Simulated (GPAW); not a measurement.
# Calculated records

### STM contrast on 2H-VSeTe monolayer

The cell holds 3 atoms: 1 Te, 1 V and 1 Se. Cell: a = 3.474 Å, b = 3.474 Å, c = 21.339 Å, α = 90.0°, β = 90.0°, γ = 120.0°. Vacuum lies along c.

```xyz
3
Lattice="3.4742 0.0000 0.0000 -1.7371 3.0088 0.0000 0.0000 0.0000 21.3387" Properties=species:S:1:pos:R:3
Te    0.0000    2.0059    9.0000
V     0.0000    0.0000   10.8390
Se    0.0000    2.0059   12.3387
```

| Property | Result |
| --- | --- |
| method | GPAW, PAW setups; slab in vacuum (and 1 further level or step) |
| program | GPAW 26.7.0 |
| settings of one run | mode pw, cutoff 400 eV, PBE, k mesh (9, 9), fermi-dirac smearing, smearing width 0.05 eV, nbands 160, dipole on, probe 6.8 Å, height 3 Å, vac 9 Å, STM (-1.5, 2) V, collinear spin, starting moments 0 1 0 μB |
| cost | 3 runs, 27 min in all on 1 thread of Arm Neoverse N1, shared host (the runs of this entry) |
| notes | The images are of Tersoff-Hamann type: an s-wave tip, no tip-sample forces, heights closer than in a microscope. The relaxation of atoms and cell ran in a fully periodic cell without the dipole layer, so the atoms of this polar layer felt a small spurious field. One magnetic start was tried; another order may lie lower. The layer’s cell and atoms come from the relaxation; spin-orbit coupling and temperature are left out. |
| work function, upper and lower face | 5.312 and 4.835 eV |
| dipole along the normal | -0.0277 e Å |
| corrugation at -1.5 V | 0.674 Å |
| corrugation at 2 V | 0.231 Å |

The corrugation at constant current is largest at -1.5 V, where the tip height varies by 0.67 Å over the cell. Negative sample bias images filled states, positive bias empty ones. The two faces differ by 0.48 eV, the step that the slab's dipole makes (e p/(ε0 A) gives 0.48 eV), so the dipole layer is needed.

[Logs are printed without paths, hosts, clocks, repeated set-up lines and the standing remarks that a program may print on its own settings, such as how far it seeks lower states.]

[Hosts, paths, dates, database ids (printed as entryN), source tags and the programs' standing remarks are cut or masked in the printed files.]
